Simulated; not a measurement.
# Gap series from Pd(100) / 4.75 Å vacuum / Pd(100)

The current across several gaps between the same faces, first Pd(100) / 4.75 Å vacuum / Pd(100).

Calculated with an electronic-structure code; plane-wave DFT, PBE, PAW files; density and current solved under bias between two reservoirs (Landauer), atoms on ideal sites; PAW set soft_1.

Report form: the programs' logs are mostly left out.

**1. The starting structure**

The cell holds 26 atoms: 26 Pd. Its edges and angles: a = 2.751 Å, b = 2.751 Å, c = 65.428 Å, α = 90.0°, β = 90.0°, γ = 90.0°. It derives from Pd. Regions: left lead, 13 atoms (13 Pd); right lead, 13 atoms (13 Pd). Vacuum lies along c.

**2. Gap of 4.75 Å**

The density is solved on a 7×7 mesh with one point along the slab's normal, since vacuum closes the cell; the transmission takes a finer 16×16 mesh, because tunnelling weighs small parts of the zone. The current is taken at 300 K, and the energy step of 0.036 eV resolves that Fermi function; the density is filled with the wider smearing of 0.1 eV, which the coarser mesh needs. The outer part of each lead acts as a reservoir.

File input.yaml:

```yaml
crystal:
  lattice:
    - [2.7505039575, 0.0, 0.0]
    - [0.0, 2.7505039575, 0.0]
    - [0.0, 0.0, 65.4276]
  atoms:
    - { symbol: Pd, position: [0.0, 0.0, 0.106988488] }
    - { symbol: Pd, position: [0.5, 0.5, 0.1367144752] }
    - { symbol: Pd, position: [0.0, 0.0, 0.1664404624] }
    - { symbol: Pd, position: [0.5, 0.5, 0.1961664496] }
    - { symbol: Pd, position: [0.0, 0.0, 0.2258924368] }
    - { symbol: Pd, position: [0.5, 0.5, 0.255618424] }
    - { symbol: Pd, position: [0.0, 0.0, 0.2853444112] }
    - { symbol: Pd, position: [0.5, 0.5, 0.3150703984] }
[... 14 atom lines left out ...]
    - { symbol: Pd, position: [0.5, 0.5, 0.8038335504] }
    - { symbol: Pd, position: [0.0, 0.0, 0.8335595376] }
    - { symbol: Pd, position: [0.5, 0.5, 0.8632855248] }
    - { symbol: Pd, position: [0.0, 0.0, 0.893011512] }
kpoints:
  mp_grid: { grid: [7, 7, 1] }
hamiltonian:
  xc: pbe
  pseudopotentials: { kind: paw, paw: { folder: soft_1 } }
scf:
  occupations: { method: fermi_dirac, width: 0.1 }
  max_iter: 80
output:
  current_voltage:
    leads: [[5, 7], [18, 20]]
    bias: [0.6]
    kmesh: [16, 16]
    de: 0.036
    electrode_ends: [12, 13]
  write_potential: true
  write_density: true
  volumetric_format: npy
  elf: true
```

Launch:

```bash
$ dft run input.yaml --threads 4 --pin off --max-ram 15360MiB --backend cpu --events-out ev --progress --plain --runs-dir out
```

Wall time 7.4 min (4 threads of Intel Xeon Platinum 8488C (Sapphire Rapids), shared host); peak memory 4.9 GiB; 24 min of CPU time.

This step gave:

```
free energy                               : -181293.5018 eV
energy at zero smearing                   : -181292.6694 eV
Fermi energy                              : 14.10 eV
conductance at 0 V                        : 9.86e13 S/m²
conductance at 0 V per cell               : 0.09625 G₀
current at 0.6 V                          : 4.45e-6 A
voltage drop at 0.6 V                     : 0.5855 V
cell area                                 : 7.565 Å²
I/V at the lowest positive bias, per cell : 0.09568 G₀
```

Cell area 7.565 Å². The current through one cell, I by bias:

```tsv
bias (V)	current through one cell, I (μA)
0.000	0
0.600	4.45
```

Curves for up to five of the biases; the window between the two Fermi levels is ±V/2. The transmission per spin, zone mean by energy, zero at the mean Fermi level; read off at these points:

```tsv
energy (eV)	0 V	0.6 V
-0.576	-	0.116
-0.504	-	0.105
-0.468	-	0.124
-0.396	-	0.134
-0.360	-	0.113
-0.288	0.141	0.105
-0.252	0.130	0.111
-0.180	0.130	0.0976
-0.144	0.108	0.100
-0.072	0.103	0.101
-0.036	0.107	0.0986
0.000	0.0916	0.0903
0.036	0.0912	0.0934
0.072	0.0900	0.0891
0.144	0.0844	0.0836
0.180	0.0889	0.0907
0.252	0.0880	0.0938
0.288	0.0880	0.0885
0.360	-	0.0892
0.396	-	0.0900
0.468	-	0.0914
0.504	-	0.0912
0.576	-	0.0925
```

The open channels of the leads at 0 V, zone mean by energy, zero at the Fermi level:

```tsv
energy (eV)	channels left	channels right
-0.288	2.36	2.36
-0.252	2.42	2.42
-0.216	2.27	2.27
-0.180	2.31	2.31
-0.144	2.27	2.27
-0.108	2.06	2.06
-0.072	1.95	1.95
-0.036	1.60	1.60
0.000	1.44	1.44
0.036	1.21	1.21
0.072	1.04	1.04
0.108	1.04	1.04
0.144	0.957	0.957
0.180	1.02	1.02
0.216	0.863	0.863
0.252	0.785	0.785
0.288	0.676	0.676
```

The Hartree potential energy less that at 0 V, planar mean, 0.6 V by z:

```tsv
z (Å)	Hartree potential energy less that at 0 V, planar mean, 0.6 V (eV)
0	0.00159
2	0.111
4	0.219
6	0.298
8	0.299
10	0.299
12	0.297
14	0.296
16	0.294
18	0.292
20	0.291
22	0.292
24	0.293
26	0.294
28	0.292
30	0.288
32	0.171
34	-0.257
36	-0.286
38	-0.291
40	-0.291
42	-0.291
44	-0.291
46	-0.292
48	-0.293
50	-0.295
52	-0.297
54	-0.298
56	-0.300
58	-0.300
60	-0.284
62	-0.186
64	-0.0765
```

Electrostatic potential energy in the ca plane at fractional y = 0.000, with atoms of Pd within 0.2 Å of it. With pseudopotentials it is smooth inside the atoms' cores, unlike the true potential.

Ten even steps from '0' (-48 eV) to '9' (19 eV), each cell a mean:
```
37999985100489999840016999997300279999999999
68999997423799999863247999998533589999999999
89999999777899999987789999999877899999999999
99999999999999999999999999999999999999999999
99999999888999999998889999999988999999999999
79999998645899999975468999998755699999999999
48999986201589999841026999997411379999999999
27999984000489999730005899996200169999999999
```
Columns run along c (16.0 Å, from fractional 0.72 to 0.97 of the cell; values clipped at the 3rd and 97th percentile), rows up along a (2.8 Å). Atoms in or near the plane, at fractional coordinates: Pd at (0.77, 0.00), Pd at (0.83, 0.00), Pd at (0.89, 0.00).

Valence density in the ca plane at fractional y = 0.000, with atoms of Pd within 0.2 Å of it. It is the smooth field of the valence electrons, not physical close to the nuclei.

Ten even steps from '0' (0 e/Å³) to '9' (16 e/Å³), each cell a mean:
```
20000001586100000026841000000377300000000000
00000000232000000002310000000122100000000000
00000000000000000000000000000000000000000000
00000000000000000000000000000000000000000000
00000000000000000000000000000000000000000000
00000000111000000001100000000011000000000000
10000001364100000014630000000255200000000000
30000001697200000027961000000499400000000000
```
Columns run along c (16.0 Å, from fractional 0.72 to 0.97 of the cell), rows up along a (2.8 Å). Atoms in or near the plane, at fractional coordinates: Pd at (0.77, 0.00), Pd at (0.83, 0.00), Pd at (0.89, 0.00).

ELF in the ca plane at fractional y = 0.000, with atoms of Pd within 0.2 Å of it. It is the smooth field of the valence electrons, not physical close to the nuclei.

Ten even steps from '0' (0.00) to '9' (0.45), each cell a mean:
```
96433359857953333697688433347966984210000000
74433446888744334478986443345888953210000000
44444444566444444446654444444566543110000000
44444444444444444444444444444444432110000000
44444444454444444444544444444445432110000000
64444445788544444468875444444688743210000000
95433348878853334588787433346977973210000000
97433359746953333696579433348855984210000000
```
Columns run along c (16.0 Å, from fractional 0.72 to 0.97 of the cell), rows up along a (2.8 Å). Atoms in or near the plane, at fractional coordinates: Pd at (0.77, 0.00), Pd at (0.83, 0.00), Pd at (0.89, 0.00).

I/V at 0.6 V is 0.09568 G0 per cell.

By hand: at 0.6 V the transmission averages 0.0957 per spin between −V/2 and V/2, so I ≈ G0 T V = 7.748×10⁻⁵ S × 0.0957 × 0.6 V = 4.5e-6 A, against 4.4e-6 A from the program's sum.

**3. The sweep at 6.5 Å, gap 6.5 A, plane to plane**

The gap changes to 6.5 Å.

The cell differs from the one that the last finished run ended in (c 65.428 → 67.178 Å).

File input.yaml:

```yaml
crystal:
  lattice:
    - [2.7505039575, 0.0, 0.0]
    - [0.0, 2.7505039575, 0.0]
    - [0.0, 0.0, 67.1776]
  atoms:
    - { symbol: Pd, position: [0.0, 0.0, 0.1042014005] }
    - { symbol: Pd, position: [0.5, 0.5, 0.1331530153] }
    - { symbol: Pd, position: [0.0, 0.0, 0.1621046301] }
    - { symbol: Pd, position: [0.5, 0.5, 0.1910562449] }
    - { symbol: Pd, position: [0.0, 0.0, 0.2200078598] }
    - { symbol: Pd, position: [0.5, 0.5, 0.2489594746] }
    - { symbol: Pd, position: [0.0, 0.0, 0.2779110894] }
    - { symbol: Pd, position: [0.5, 0.5, 0.3068627042] }
[... 14 atom lines left out ...]
    - { symbol: Pd, position: [0.5, 0.5, 0.8089437551] }
    - { symbol: Pd, position: [0.0, 0.0, 0.8378953699] }
    - { symbol: Pd, position: [0.5, 0.5, 0.8668469847] }
    - { symbol: Pd, position: [0.0, 0.0, 0.8957985995] }
kpoints:
  mp_grid: { grid: [7, 7, 1] }
hamiltonian:
  xc: pbe
  pseudopotentials: { kind: paw, paw: { folder: soft_1 } }
scf:
  occupations: { method: fermi_dirac, width: 0.1 }
  max_iter: 80
output:
  current_voltage:
    leads: [[5, 7], [18, 20]]
    bias: [0.6]
    kmesh: [16, 16]
    de: 0.036
    electrode_ends: [12, 13]
  write_potential: true
  write_density: true
  volumetric_format: npy
```

It took 7.8 min on 4 threads; peak memory 4.4 GiB.

Numbers from this step:

| Quantity | Value |
| --- | --- |
| free energy | -181293.4697 eV |
| energy at zero smearing | -181292.6372 eV |
| Fermi energy | 13.61 eV |
| conductance at 0 V | 3.20e12 S/m² |
| conductance at 0 V per cell | 0.003126 G₀ |
| current at 0.6 V | 1.48e-7 A |
| voltage drop at 0.6 V | 0.5994 V |
| I/V at the lowest positive bias, per cell | 0.003184 G₀ |

Cell area 7.565 Å². Table of current through one cell, I by bias:

```tsv
bias (V)	current through one cell, I (nA)
0.000	0
0.600	148
```

I/V at 0.6 V is 0.003184 G0 per cell, against 0.09568 at 4.75 Å.

**4. Gap of 3.25 Å, plane to plane**

The electrodes are moved to 3.25 Å; the physical settings stay.

The cell differs from the one that the last finished run ended in (c 67.178 → 63.928 Å).

File input.yaml:

```yaml
crystal:
  lattice:
    - [2.7505039575, 0.0, 0.0]
    - [0.0, 2.7505039575, 0.0]
    - [0.0, 0.0, 63.9276]
  atoms:
    - { symbol: Pd, position: [0.0, 0.0, 0.1094988706] }
    - { symbol: Pd, position: [0.5, 0.5, 0.1399223497] }
    - { symbol: Pd, position: [0.0, 0.0, 0.1703458287] }
    - { symbol: Pd, position: [0.5, 0.5, 0.2007693078] }
    - { symbol: Pd, position: [0.0, 0.0, 0.2311927868] }
    - { symbol: Pd, position: [0.5, 0.5, 0.2616162659] }
    - { symbol: Pd, position: [0.0, 0.0, 0.292039745] }
    - { symbol: Pd, position: [0.5, 0.5, 0.322463224] }
[... 14 atom lines left out ...]
    - { symbol: Pd, position: [0.5, 0.5, 0.7992306922] }
    - { symbol: Pd, position: [0.0, 0.0, 0.8296541713] }
    - { symbol: Pd, position: [0.5, 0.5, 0.8600776503] }
    - { symbol: Pd, position: [0.0, 0.0, 0.8905011294] }
kpoints:
  mp_grid: { grid: [7, 7, 1] }
hamiltonian:
  xc: pbe
  pseudopotentials: { kind: paw, paw: { folder: soft_1 } }
scf:
  occupations: { method: fermi_dirac, width: 0.1 }
  max_iter: 80
output:
  current_voltage:
    leads: [[5, 7], [18, 20]]
    bias: [0.6]
    kmesh: [16, 16]
    de: 0.036
    electrode_ends: [12, 13]
  write_potential: true
  write_density: true
  volumetric_format: npy
```

The job ended after 6.7 min (4 threads; peak memory 4.3 GiB; 22 min of CPU time).

Numbers from this step:

* free energy: -181293.9379 eV
* energy at zero smearing: -181293.1069 eV
* Fermi energy: 14.54 eV
* conductance at 0 V: 6.18e14 S/m²
* conductance at 0 V per cell: 0.6039 G₀
* current at 0.6 V: 2.23e-5 A
* voltage drop at 0.6 V: 0.5106 V
* I/V at the lowest positive bias, per cell: 0.4807 G₀

Cell area 7.565 Å². Current through one cell, I against bias:

```tsv
bias (V)	current through one cell, I (μA)
0.000	0
0.600	22.3
```

I/V at 0.6 V is 0.4807 G0 per cell, against 0.003184 at 6.5 Å. The conductance at 0 V is 1.3 times that: the 0 V transmission averaged over ±0.3 eV is 0.65; the step from there to 0.48 is the change of the transmission under bias.

By hand for the two widest gaps: β = ln(0.0957/0.00318) / (6.5 − 4.75) Å = 1.94 Å⁻¹, and ħ²β²/8m = 0.9525 eV Å² × β² = 3.60 eV.

**5. The ladder**

Times are for 4 threads of Intel Xeon Platinum 8488C (Sapphire Rapids), shared host. Results by setting:

```tsv
no.	gap (A, plane to plane)	I/V at the lowest positive bias, per cell (G₀)	current at 0.6 V (A)	time	memory (GiB)
1	3.25	0.4807	2.23e-5	6.7 min	4.3
2	4.75	0.09568	4.45e-6	7.4 min	4.9
3	6.5	0.003184	1.48e-7	7.8 min	4.4
```

The runs together. The transmission per spin at 0 V, zone mean by energy, zero at the Fermi level:

```tsv
energy (eV)	3.25	4.75	6.5
-0.288	0.913	0.141	0.00318
-0.252	0.874	0.130	0.00280
-0.216	0.889	0.117	0.00265
-0.180	0.827	0.130	0.00488
-0.144	0.809	0.108	0.00270
-0.108	0.716	0.110	0.00298
-0.072	0.709	0.103	0.00310
-0.036	0.611	0.107	0.00342
0.000	0.600	0.0916	0.00304
0.036	0.579	0.0912	0.00304
0.072	0.551	0.0900	0.00304
0.108	0.503	0.0880	0.00298
0.144	0.493	0.0844	0.00291
0.180	0.524	0.0889	0.00308
0.216	0.505	0.0874	0.00306
0.252	0.504	0.0880	0.00313
0.288	0.495	0.0880	0.00316
```

**6. Results**

| Quantity | Value |
| --- | --- |
| I/V at 0.6 V, gap 3.25 Å | 0.4807 G0 per cell |
| I/V at 0.6 V, gap 4.75 Å | 0.09568 G0 per cell |
| I/V at 0.6 V, gap 6.5 Å | 0.003184 G0 per cell |
| decay constant β over all gaps | 1.55 Å⁻¹ |
| decay constant β between the two widest gaps | 1.94 Å⁻¹ |
| apparent barrier ħ²β²/8m from the widest gaps | 3.60 eV |

Between the two widest gaps the current (at 0.6 V) falls by a factor of 7.0 per ångström (β = 1.9 Å⁻¹), an apparent barrier of 3.6 eV. The gaps are counted from plane to plane of nuclei. Over all gaps β is 1.6 Å⁻¹, lower, since the current saturates towards contact (0.48 G0 per cell at 3.25 Å). An apparent barrier under the work function is expected while the two surface potentials overlap. The conductance at 0 V is 1.3 times I/V at 3.25 Å. At 3.25 Å the 0 V transmission averaged over ±0.3 eV is 0.65; the step from there to 0.48 is the change of the transmission under bias. The decay is taken from the current. At 0.6 V the share of the bias that falls between the cuts in the two leads rises from 85 % at 3.25 Å to 99.9 % at 6.5 Å. On every other k-point the current at 4.75 Å differs by up to 4.1 % (at 0.6 V), a sign, though no proof, that the mesh serves.

[Logs are printed without paths, hosts, clocks, repeated set-up lines and the standing remarks that a program may print on its own settings, such as how far it seeks lower states.]

[Hosts, paths, dates, database ids (printed as entryN), source tags and the programs' standing remarks are cut or masked in the printed files.]
